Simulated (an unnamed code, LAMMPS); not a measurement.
# Relaxing Li+ BF4- in dimethyl sulfoxide, from a frame at 350 K (142 atoms), part 2 of 3

Wanted: the relaxed structure of Li+ BF4- in dimethyl sulfoxide, from a frame at 350 K (142 atoms) and its electronic structure.

unnamed code; Kohn-Sham DFT, LDA, PAW (set soft_2), plane waves.

The cell: 26 C, 13 S, 13 O, 78 H, 2 B, 8 F and 2 Li. The network of contacts between molecules at the start is that of the classical potential that made the cell. The functional has no dispersion term. The density was typed from a rule of thumb and may lie off the real one at this temperature. Sampling is at Γ alone, for a cell whose shortest periodic width is 12 Å.

So far. Step 3 (Single point at the start): The r.m.s. force component of 0.85 eV/Å and the pressure of -1.1 GPa set the starting point.

**4. Relaxation**

The atoms are relaxed in the fixed cell, aiming at the force tolerance of the input.

Input file input.yaml:

```yaml
crystal:
  lattice:
    - [11.94921, 0.0, 0.0]
    - [0.0, 11.94921, 0.0]
    - [0.0, 0.0, 11.94921]
  atoms:
    [... the 142 atom lines of step 3 ...]
kpoints:
  mp_grid: { grid: [1, 1, 1] }
hamiltonian:
  xc: lda
scf:
  occupations: { method: fixed }
output:
  forces: true
relax:
  f_tol: 0.05
  max_steps: 200
```

Command:

```bash
> dft run input.yaml --threads 4 --pin off --max-ram 8192MiB --backend cpu --events-out ev --progress --plain --runs-dir out
```

Numbers of over 12 decimals in the logs are rounded to 6 here.

Log:

```text
[...]
Crystal: 142 atoms, lattice volume = 1706.151 Å³
Basis set: ecut = 420 eV, 33371 PW (Γ)
Bands: 345, of which v1, the nominal top of the filled ones, is band 203 counted from 1 (202 counted from 0)
Symmetry: 1 space group operations
[...]
k-points: 1
[...]
SCF iter   1: F=—  HF=-33113.994093 eV  |F-HF|=—  |Δ(HF+E_count)|=         —  Δρ=1.00e-2  dr2=1.56e0  ethr=1.77e-3  ⟨swp⟩=5.0  Hψ=1119  notcnv=0  defer=136
[...]
SCF iter   3: F=—  HF=-33113.461731 eV  |F-HF|=—  |Δ(HF+E_count)|=   8.40e-2  Δρ=2.14e-3  dr2=9.90e-2  ethr=7.28e-5  ⟨swp⟩=3.0  Hψ=414  notcnv=0  defer=58
automatic band count: iteration 3 solves 263 bands in place of 345: the levels show a gap, and the empty bands left out lie too high to hold charge; the band table lists the bands solved (type scf.n_extra_bands for more)
SCF iter   4: F=—  HF=-33113.437424 eV  |F-HF|=—  |Δ(HF+E_count)|=   2.43e-2  Δρ=7.46e-4  dr2=1.11e-2  ethr=2.44e-5  ⟨swp⟩=3.0  Hψ=403  notcnv=0  defer=58
[...]
SCF iter   8: F=-33113.435661 eV  HF=-33113.435659 eV  |F-HF|=1.90e-6  |Δ(HF+E_count)|=   1.70e-5  Δρ=2.06e-5  dr2=7.44e-6  ethr=1.54e-8  ⟨swp⟩=2.0  Hψ=868  notcnv=0
SCF 1 converged in 8 iterations: F = -33113.435661 eV  dr2 = 7.44e-6
[...]
relax step   1: F+E_penalty+E_count = -33113.43566072 eV  Δ(F+E_penalty+E_count) = +0.000e0 eV  max|allowed force component| = 3.344e0 eV/Å  Δτ_max = 0.0000 Å  (8 SCF iters, dr2 threshold 6.25e-5 eV, accepted)
[... from here on, the SCF cycles and remarks between the steps are left out ...]
relax step   2: F+E_penalty+E_count = -33117.78568783 eV  Δ(F+E_penalty+E_count) = -4.350e0 eV  max|allowed force component| = 2.240e0 eV/Å  Δτ_max = 0.1915 Å  (7 SCF iters, dr2 threshold 1.00e-4 eV, accepted)
relax step   3: F+E_penalty+E_count = -33119.01107648 eV  Δ(F+E_penalty+E_count) = -1.225e0 eV  max|allowed force component| = 9.193e-1 eV/Å  Δτ_max = 0.1935 Å  (7 SCF iters, dr2 threshold 1.00e-4 eV, accepted)
relax step   4: F+E_penalty+E_count = -33119.52387871 eV  Δ(F+E_penalty+E_count) = -5.128e-1 eV  max|allowed force component| = 3.195e-1 eV/Å  Δτ_max = 0.1911 Å  (7 SCF iters, dr2 threshold 1.00e-4 eV, accepted)
relax step   5: F+E_penalty+E_count = -33119.83126173 eV  Δ(F+E_penalty+E_count) = -3.074e-1 eV  max|allowed force component| = 3.419e-1 eV/Å  Δτ_max = 0.1959 Å  (8 SCF iters, dr2 threshold 1.23e-5 eV, accepted)
relax step   6: F+E_penalty+E_count = -33120.07036324 eV  Δ(F+E_penalty+E_count) = -2.391e-1 eV  max|allowed force component| = 4.305e-1 eV/Å  Δτ_max = 0.1907 Å  (8 SCF iters, dr2 threshold 1.41e-5 eV, accepted)
relax step   7: F+E_penalty+E_count = -33120.27012083 eV  Δ(F+E_penalty+E_count) = -1.998e-1 eV  max|allowed force component| = 3.987e-1 eV/Å  Δτ_max = 0.1901 Å  (7 SCF iters, dr2 threshold 1.00e-4 eV, accepted)
relax step   8: F+E_penalty+E_count = -33120.42112989 eV  Δ(F+E_penalty+E_count) = -1.510e-1 eV  max|allowed force component| = 2.297e-1 eV/Å  Δτ_max = 0.1905 Å  (6 SCF iters, dr2 threshold 1.00e-4 eV, accepted)
relax step   9: F+E_penalty+E_count = -33120.54033541 eV  Δ(F+E_penalty+E_count) = -1.192e-1 eV  max|allowed force component| = 2.479e-1 eV/Å  Δτ_max = 0.1904 Å  (7 SCF iters, dr2 threshold 1.75e-5 eV, accepted)
relax step  10: F+E_penalty+E_count = -33120.64861480 eV  Δ(F+E_penalty+E_count) = -1.083e-1 eV  max|allowed force component| = 2.815e-1 eV/Å  Δτ_max = 0.1937 Å  (7 SCF iters, dr2 threshold 2.04e-5 eV, accepted)
relax step  11: F+E_penalty+E_count = -33120.73873206 eV  Δ(F+E_penalty+E_count) = -9.012e-2 eV  max|allowed force component| = 2.757e-1 eV/Å  Δτ_max = 0.1962 Å  (6 SCF iters, dr2 threshold 7.92e-5 eV, accepted)
relax step  12: F+E_penalty+E_count = -33120.82760173 eV  Δ(F+E_penalty+E_count) = -8.887e-2 eV  max|allowed force component| = 2.422e-1 eV/Å  Δτ_max = 0.1945 Å  (6 SCF iters, dr2 threshold 7.29e-5 eV, accepted)
relax step  13: F+E_penalty+E_count = -33120.91743943 eV  Δ(F+E_penalty+E_count) = -8.984e-2 eV  max|allowed force component| = 1.881e-1 eV/Å  Δτ_max = 0.1944 Å  (7 SCF iters, dr2 threshold 4.53e-5 eV, accepted)
relax step  14: F+E_penalty+E_count = -33120.98677741 eV  Δ(F+E_penalty+E_count) = -6.934e-2 eV  max|allowed force component| = 1.421e-1 eV/Å  Δτ_max = 0.1950 Å  (7 SCF iters, dr2 threshold 2.13e-5 eV, accepted)
relax step  15: F+E_penalty+E_count = -33121.04195246 eV  Δ(F+E_penalty+E_count) = -5.518e-2 eV  max|allowed force component| = 2.085e-1 eV/Å  Δτ_max = 0.1951 Å  (8 SCF iters, dr2 threshold 1.15e-5 eV, accepted)
relax step  16: F+E_penalty+E_count = -33121.08447213 eV  Δ(F+E_penalty+E_count) = -4.252e-2 eV  max|allowed force component| = 2.141e-1 eV/Å  Δτ_max = 0.1989 Å  (7 SCF iters, dr2 threshold 2.48e-5 eV, accepted)
relax step  17: F+E_penalty+E_count = -33121.11854884 eV  Δ(F+E_penalty+E_count) = -3.408e-2 eV  max|allowed force component| = 3.499e-1 eV/Å  Δτ_max = 0.1954 Å  (7 SCF iters, dr2 threshold 4.59e-5 eV, accepted)
relax step  18: F+E_penalty+E_count = -33121.14993005 eV  Δ(F+E_penalty+E_count) = -3.138e-2 eV  max|allowed force component| = 5.057e-1 eV/Å  Δτ_max = 0.1951 Å  (7 SCF iters, dr2 threshold 1.00e-4 eV, accepted)
relax step  19: F+E_penalty+E_count = -33121.18585725 eV  Δ(F+E_penalty+E_count) = -3.593e-2 eV  max|allowed force component| = 4.912e-1 eV/Å  Δτ_max = 0.1972 Å  (6 SCF iters, dr2 threshold 1.00e-4 eV, accepted)
relax step  20: F+E_penalty+E_count = -33121.23575730 eV  Δ(F+E_penalty+E_count) = -4.990e-2 eV  max|allowed force component| = 3.810e-1 eV/Å  Δτ_max = 0.1923 Å  (6 SCF iters, dr2 threshold 1.00e-4 eV, accepted)
relax step  21: F+E_penalty+E_count = -33121.28790067 eV  Δ(F+E_penalty+E_count) = -5.214e-2 eV  max|allowed force component| = 3.274e-1 eV/Å  Δτ_max = 0.1903 Å  (6 SCF iters, dr2 threshold 8.73e-5 eV, accepted)
relax step  22: F+E_penalty+E_count = -33121.32916743 eV  Δ(F+E_penalty+E_count) = -4.127e-2 eV  max|allowed force component| = 1.589e-1 eV/Å  Δτ_max = 0.1963 Å  (6 SCF iters, dr2 threshold 6.45e-5 eV, accepted)
relax step  23: F+E_penalty+E_count = -33121.35896463 eV  Δ(F+E_penalty+E_count) = -2.980e-2 eV  max|allowed force component| = 9.528e-2 eV/Å  Δτ_max = 0.1949 Å  (8 SCF iters, dr2 threshold 5.95e-6 eV, accepted)
relax step  24: F+E_penalty+E_count = -33121.38522246 eV  Δ(F+E_penalty+E_count) = -2.626e-2 eV  max|allowed force component| = 1.675e-1 eV/Å  Δτ_max = 0.1991 Å  (11 SCF iters, accepted)
relax step  25: F+E_penalty+E_count = -33121.40886568 eV  Δ(F+E_penalty+E_count) = -2.364e-2 eV  max|allowed force component| = 2.825e-1 eV/Å  Δτ_max = 0.1961 Å  (8 SCF iters, dr2 threshold 1.01e-5 eV, accepted)
[...]
relax step  31: F+E_penalty+E_count = -33121.50860027 eV  Δ(F+E_penalty+E_count) = -6.020e-3 eV  max|allowed force component| = 6.317e-2 eV/Å  Δτ_max = 0.0955 Å  (10 SCF iters, accepted)
relax step  32: F+E_penalty+E_count = -33121.51266376 eV  Δ(F+E_penalty+E_count) = -4.063e-3 eV  max|allowed force component| = 8.659e-2 eV/Å  Δτ_max = 0.0604 Å  (9 SCF iters, accepted)
[...]
relax step  43: F+E_penalty+E_count = -33121.56197839 eV  Δ(F+E_penalty+E_count) = -4.978e-3 eV  max|allowed force component| = 1.091e-1 eV/Å  Δτ_max = 0.1765 Å  (7 SCF iters, dr2 threshold 1.19e-5 eV, accepted)
relax step  44: F+E_penalty+E_count = -33121.56514355 eV  Δ(F+E_penalty+E_count) = -3.165e-3 eV  max|allowed force component| = 9.521e-2 eV/Å  Δτ_max = 0.0377 Å  (6 SCF iters, dr2 threshold 4.53e-6 eV, accepted)
relax step  45: F+E_penalty+E_count = -33121.56805125 eV  Δ(F+E_penalty+E_count) = -2.908e-3 eV  max|allowed force component| = 5.520e-2 eV/Å  Δτ_max = 0.0344 Å  (6 SCF iters, dr2 threshold 3.45e-6 eV, accepted)
relax step  46: F+E_penalty+E_count = -33121.57037093 eV  Δ(F+E_penalty+E_count) = -2.320e-3 eV  max|allowed force component| = 2.511e-2 eV/Å  Δτ_max = 0.0657 Å  (9 SCF iters, accepted)
relax step  47: F+E_penalty+E_count = -33121.57151338 eV  Δ(F+E_penalty+E_count) = -1.142e-3 eV  max|allowed force component| = 3.777e-2 eV/Å  Δτ_max = 0.0598 Å  (9 SCF iters, accepted)
relax step  48: F+E_penalty+E_count = -33121.57251124 eV  Δ(F+E_penalty+E_count) = -9.979e-4 eV  max|allowed force component| = 5.779e-2 eV/Å  Δτ_max = 0.0715 Å  (9 SCF iters, accepted)
relax step  49: F+E_penalty+E_count = -33121.57319942 eV  Δ(F+E_penalty+E_count) = -6.882e-4 eV  max|allowed force component| = 6.283e-2 eV/Å  Δτ_max = 0.0451 Å  (6 SCF iters, dr2 threshold 3.34e-6 eV, accepted)
relax step  50: F+E_penalty+E_count = -33121.57396302 eV  Δ(F+E_penalty+E_count) = -7.636e-4 eV  max|allowed force component| = 7.909e-2 eV/Å  Δτ_max = 0.0611 Å  (6 SCF iters, dr2 threshold 3.95e-6 eV, accepted)
relax step  51: F+E_penalty+E_count = -33121.57439778 eV  Δ(F+E_penalty+E_count) = -4.348e-4 eV  max|allowed force component| = 9.393e-2 eV/Å  Δτ_max = 0.0554 Å  (6 SCF iters, dr2 threshold 6.26e-6 eV, accepted)
relax step  52: F+E_penalty+E_count = -33121.57499135 eV  Δ(F+E_penalty+E_count) = -5.936e-4 eV  max|allowed force component| = 8.215e-2 eV/Å  Δτ_max = 0.0558 Å  (6 SCF iters, dr2 threshold 8.82e-6 eV, accepted)
relax step  53: F+E_penalty+E_count = -33121.57539023 eV  Δ(F+E_penalty+E_count) = -3.989e-4 eV  max|allowed force component| = 5.711e-2 eV/Å  Δτ_max = 0.0367 Å  (5 SCF iters, dr2 threshold 5.16e-6 eV, accepted)
relax step  54: F+E_penalty+E_count = -33121.57564505 eV  Δ(F+E_penalty+E_count) = -2.548e-4 eV  max|allowed force component| = 2.080e-2 eV/Å  Δτ_max = 0.0434 Å  (8 SCF iters, accepted)
SCF converged after 8 iterations
Free energy (F): -33121.575645 eV
[...]
Internal energy: -33121.575645 eV  (E = F + TS)
E sigma→0 (E₀):  -33121.575645 eV
Fermi energy:    -0.336492 eV
[...]
--- Forces (eV/Å), atoms counted from 1 ---
  atom   1  C      0.00045263     0.00026467     0.00326112
  atom   2  S     -0.00099862    -0.00425238    -0.00232501
  atom   3  C      0.00074903    -0.00134596    -0.00124654
  atom   4  O      0.00015053     0.00610314     0.00077844
  atom   5  H      0.00079803    -0.00072234    -0.00057450
  atom   6  H      0.00002298     0.00014660     0.00037250
  atom   7  H     -0.00069367    -0.00006416    -0.00073559
  atom   8  H     -0.00009374     0.00123430     0.00030332
  atom   9  H      0.00002182     0.00170267     0.00073975
  atom  10  H     -0.00025533     0.00082119    -0.00053469
  atom  11  C      0.00013117    -0.00127666     0.00072309
  atom  12  S      0.00192978    -0.00073161     0.00039188
  atom  13  C     -0.00131190     0.00028580     0.00064342
  atom  14  O      0.00073755     0.00116998     0.00001382
[...]
atom 141  Li    -0.00164345    -0.00301730    -0.00065526
  atom 142  Li    -0.00153401    -0.00024581    -0.00046308
  max |Σ_I F_I| component: 3.59e-4 eV/Å
--- Relaxed structure (54 steps of the walk, 54 accepted, 0 SCFs on fresh bases) ---
  F+E_penalty+E_count = -33121.57564505 eV   max|allowed force component| = 2.080e-2 eV/Å
  atoms:
    - { symbol: C, position: [0.688339, 0.176976, 0.174251] }
    - { symbol: S, position: [0.810258, 0.193828, 1.090873] }
    - { symbol: C, position: [0.741139, 0.205419, 0.959251] }
    - { symbol: O, position: [0.870198, 0.083133, 1.089486] }
[...]
- { symbol: Li, position: [0.803775, 0.670700, 0.876554] }
```

The job ended after 6.5 min (4 threads of Intel Xeon Platinum 8488C (Sapphire Rapids), shared host; peak memory 1.8 GiB; 23 min of CPU time).

Relaxation path (22 of 54):

```csv
step,energy less that of the first step (eV),largest force component (eV/Å)
1,0.0000,3.3441
4,-6.0882,0.3195
6,-6.6347,0.4305
9,-7.1047,0.2479
11,-7.3031,0.2757
14,-7.5511,0.1421
16,-7.6488,0.2141
19,-7.7502,0.4912
21,-7.8522,0.3274
24,-7.9496,0.1675
26,-7.9903,0.4781
29,-8.0557,0.2228
31,-8.0729,0.0632
34,-8.0846,0.1382
36,-8.0918,0.1257
39,-8.1033,0.3049
41,-8.1145,0.2855
44,-8.1295,0.0952
46,-8.1347,0.0251
49,-8.1375,0.0628
51,-8.1387,0.0939
54,-8.1400,0.0208
```

The atoms that moved most (Å):

```csv
atom,dx,dy,dz,length
H88,-1.765,2.295,-1.710,3.362
H89,-0.688,1.266,-2.704,3.063
H90,-0.677,1.316,-2.581,2.975
H65,-1.884,-1.506,-1.111,2.656
C83,-0.921,1.422,-2.004,2.624
H87,-1.134,2.082,0.843,2.516
F137,0.917,-0.844,-1.979,2.339
O4,-0.097,-1.542,1.730,2.319
```

The relaxation changed the energy by -57.3 meV/atom, and atoms moved by 1.2 Å r.m.s., 3.4 Å at most.

**5. Local order after relaxation**

Bonds before and after, by the cutoffs listed below:

```
pair  bonds before  bonds after  mean before (Å)  mean after (Å)  spread before (Å)  spread after (Å)
 H-C            78           78            1.096           1.103              0.029             0.002
 C-S            26           26            1.830           1.775              0.035             0.004
 O-S            13           13            1.506           1.511              0.025             0.005
O-Li             7            7            1.919           1.902              0.075             0.018
 F-B             8            8            1.401           1.398              0.029             0.008
F-Li             1            1            2.111           1.876              0.000             0.000
```

Density 1.17 g/cm³, 12.02 Å³ an atom.

Pair distribution functions g(r), in bins of 0.2 Å:

| r (Å) | total | H-H | H-C | H-O | H-S | H-F | H-B |
| --- | --- | --- | --- | --- | --- | --- | --- |
| 1.00 | 0.41 | 0.00 | 2.02 | 0.00 | 0.00 | 0.00 | 0.00 |
| 1.20 | 3.77 | 0.00 | 18.80 | 0.00 | 0.00 | 0.00 | 0.00 |
| 1.40 | 0.28 | 0.00 | 0.00 | 0.00 | 0.00 | 0.00 | 0.00 |
| 1.60 | 0.38 | 0.00 | 0.00 | 0.00 | 0.00 | 0.00 | 0.00 |
| 1.80 | 2.21 | 5.25 | 0.00 | 0.00 | 0.00 | 0.00 | 0.00 |
| 2.00 | 0.14 | 0.00 | 0.00 | 0.47 | 0.00 | 0.25 | 0.00 |
| 2.20 | 0.55 | 0.22 | 0.00 | 2.31 | 0.00 | 1.61 | 0.00 |
| 2.40 | 1.31 | 0.50 | 0.00 | 1.04 | 9.35 | 1.89 | 0.00 |
| 2.60 | 0.91 | 1.06 | 0.19 | 0.70 | 0.19 | 1.14 | 0.00 |
| 2.80 | 1.29 | 0.96 | 1.95 | 3.11 | 0.94 | 1.92 | 3.82 |
| 3.00 | 0.93 | 0.91 | 0.80 | 1.45 | 0.36 | 1.32 | 2.92 |
| 3.20 | 0.89 | 0.90 | 0.66 | 0.40 | 0.66 | 0.66 | 0.85 |
| 3.40 | 0.82 | 0.81 | 0.95 | 0.29 | 0.93 | 0.76 | 1.15 |
| 3.60 | 1.10 | 0.56 | 1.73 | 2.34 | 0.83 | 0.75 | 1.32 |
| 3.80 | 0.98 | 1.29 | 0.72 | 1.25 | 0.47 | 1.56 | 0.91 |
| 4.00 | 0.93 | 1.06 | 0.76 | 1.46 | 0.50 | 1.41 | 1.61 |
| 4.20 | 0.90 | 0.92 | 0.68 | 0.53 | 0.52 | 1.65 | 0.99 |
| 4.40 | 1.00 | 0.91 | 1.07 | 0.42 | 1.17 | 1.18 | 0.90 |
| 4.60 | 1.01 | 1.02 | 1.18 | 0.69 | 1.41 | 0.57 | 0.62 |
| 4.80 | 1.03 | 1.23 | 0.99 | 0.67 | 0.61 | 0.94 | 2.10 |
| 5.00 | 1.04 | 1.04 | 1.10 | 0.80 | 1.40 | 1.00 | 0.87 |
| 5.20 | 1.03 | 0.98 | 1.04 | 1.09 | 1.17 | 1.08 | 0.96 |
| 5.40 | 0.94 | 0.94 | 0.93 | 0.89 | 0.90 | 0.59 | 1.19 |
| 5.60 | 1.02 | 1.08 | 1.00 | 1.02 | 0.98 | 1.11 | 0.70 |
| 5.80 | 1.07 | 0.96 | 1.25 | 1.21 | 0.83 | 1.10 | 0.91 |

Bonds by pair of elements; cutoffs follow the first minimum of g(r), held within bounds set by covalent radii, and pairs that aren't listed don't count as bonded (cutoffs were set anew for this text, so counts can differ from the run's own analysis):

```csv
pair A-B,cutoff (Å),bonds,mean length (Å),spread (Å),shortest (Å),B about A,A about B
H-C,1.34,78,1.10,0.002,1.10,1,3
C-S,2.17,26,1.77,0.004,1.77,1,2
O-S,1.93,13,1.51,0.005,1.50,1,1
O-Li,2.33,7,1.90,0.018,1.88,0.538,3.5
F-B,1.72,8,1.40,0.008,1.39,1,4
F-Li,2.27,1,1.88,0,1.88,0.125,0.5
```

How many atoms have how many bonded neighbours:

```csv
element,mean,1,2,3,4
B,4,0,0,0,2
C,4,0,0,0,26
F,1.12,7,1,0,0
H,1,78,0,0,0
Li,4,0,0,0,2
O,1.54,6,7,0,0
S,3,0,0,13,0
```

Bond angles, per cent of each kind in bins of 5°:

```csv
angle (°),H-C-H,H-C-S,C-S-O,C-S-C,F-B-F
95–100,0.0,0.0,0.0,100.0,0.0
100–105,0.0,0.0,7.7,0.0,0.0
105–110,20.5,93.6,92.3,0.0,91.7
110–115,79.5,6.4,0.0,0.0,8.3
```

Bond angles (no mean is given where the spread exceeds 20°):

| angle | count | mean (°) | spread (°) |
| --- | --- | --- | --- |
| H-C-H | 78 | 111 | 1.2 |
| H-C-S | 78 | 108 | 1.2 |
| C-S-O | 26 | 106 | 0.9 |
| C-S-C | 13 | 97.5 | 1 |
| F-B-F | 12 | 110 | 0.5 |

Bond length by coordination (bonds to H left out):

| element | coordination | atoms | mean bond length (Å) |
| --- | --- | --- | --- |
| F | 1 | 7 | 1.40 |
| F | 2 | 1 | 1.65 |
| O | 1 | 6 | 1.51 |
| O | 2 | 7 | 1.71 |

For some of the pairs, g(r) has its first main peak near 1.8 Å (H-H), 1.1 Å (H-C), 2.4 Å (H-S) and 2.9 Å (H-B). Counting bonds as in the table, all B atoms have 4, all C atoms have 4, 88 % of F atoms have 1 and all H atoms have 1 bonded neighbour. The H-C-H angle averages 111° with a spread of 1.2°.

(Part 2 of 3 ends here.)

[Logs are printed without paths, hosts, clocks, repeated set-up lines and the standing remarks that a program may print on its own settings, such as how far it seeks lower states.]

[Hosts, paths, dates, database ids (printed as entryN), source tags and the programs' standing remarks are cut or masked in the printed files.]
